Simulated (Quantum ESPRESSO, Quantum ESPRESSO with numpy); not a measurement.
```json
{"subject": "Band extrema and thermoelectric coefficients of Rb3TeBr (invented, antiperovskite type)", "lattice_ang": [[6.9121, 0.0, 0.0], [0.0, 6.9121, 0.0], [0.0, 0.0, 6.9121]], "atoms": [["Br", 0.0, 0.0, 0.0], ["Te", 0.5, 0.5, 0.5], ["Rb", 0.5, 0.5, 0.0], ["Rb", 0.5, 0.0, 0.5], ["Rb", 0.0, 0.5, 0.5]], "method": "DFT PBE, scalar-relativistic, plane waves, GBRV ultrasoft pseudopotentials", "program": "Quantum ESPRESSO 7.5 and Quantum ESPRESSO with numpy post-processing", "settings_of_one_run": "cutoff 40 Ry, 4×4×4 k-mesh, fixed occupations, SCF threshold 1.00e-11 Ry", "cost": "6 runs, 9.4 min in all on 4 MPI ranks of Intel Xeon Platinum 8488C (Sapphire Rapids), shared host (the runs of this entry)", "notes": "The structure was built from a prototype and need not be the compound’s stable phase. The valence top is 3-fold degenerate, so holes have several branches whose masses depend on direction. Spin–orbit coupling, left out here, would split a branch off, which lowers the hole density of states and the p-type Seebeck coefficient. Semilocal functionals usually give gaps that are too small, and light masses that are too light along with them. Spin–orbit coupling is left out, which can shift and split bands of the heavier elements. The structure was built on a prototype and is not known to exist; its stability against other structures was not tested. A zone-centre mode is imaginary: this structure is unstable and would distort.", "results": {"gap": "1.574 eV, direct", "valence_band_maximum": "Γ", "conduction_band_minimum": "Γ", "electron_masses_m": "0.407, 0.407, 0.407", "hole_masses_along_100_from_the_top_branch_down_m": "4.37, 4.37, 0.346", "hole_masses_along_111_from_the_top_branch_down_m": "1.02, 1.02, 0.722", "seebeck_coefficient_at_300_k_n_type_1e19_cm_minus3_x_y_z": "-201, -201, -201 µV/K", "seebeck_coefficient_at_300_k_p_type_1e19_cm_minus3_x_y_z": "516, 516, 516 µV/K"}}
```

[Launcher and loader lines and one remark on files are left out of these logs.]

[Logs are printed without paths, hosts, clocks, repeated set-up lines and the standing remarks that a program may print on its own settings, such as how far it seeks lower states.]

[Hosts, paths, dates, database ids (printed as entryN), source tags and the programs' standing remarks are cut or masked in the printed files.]
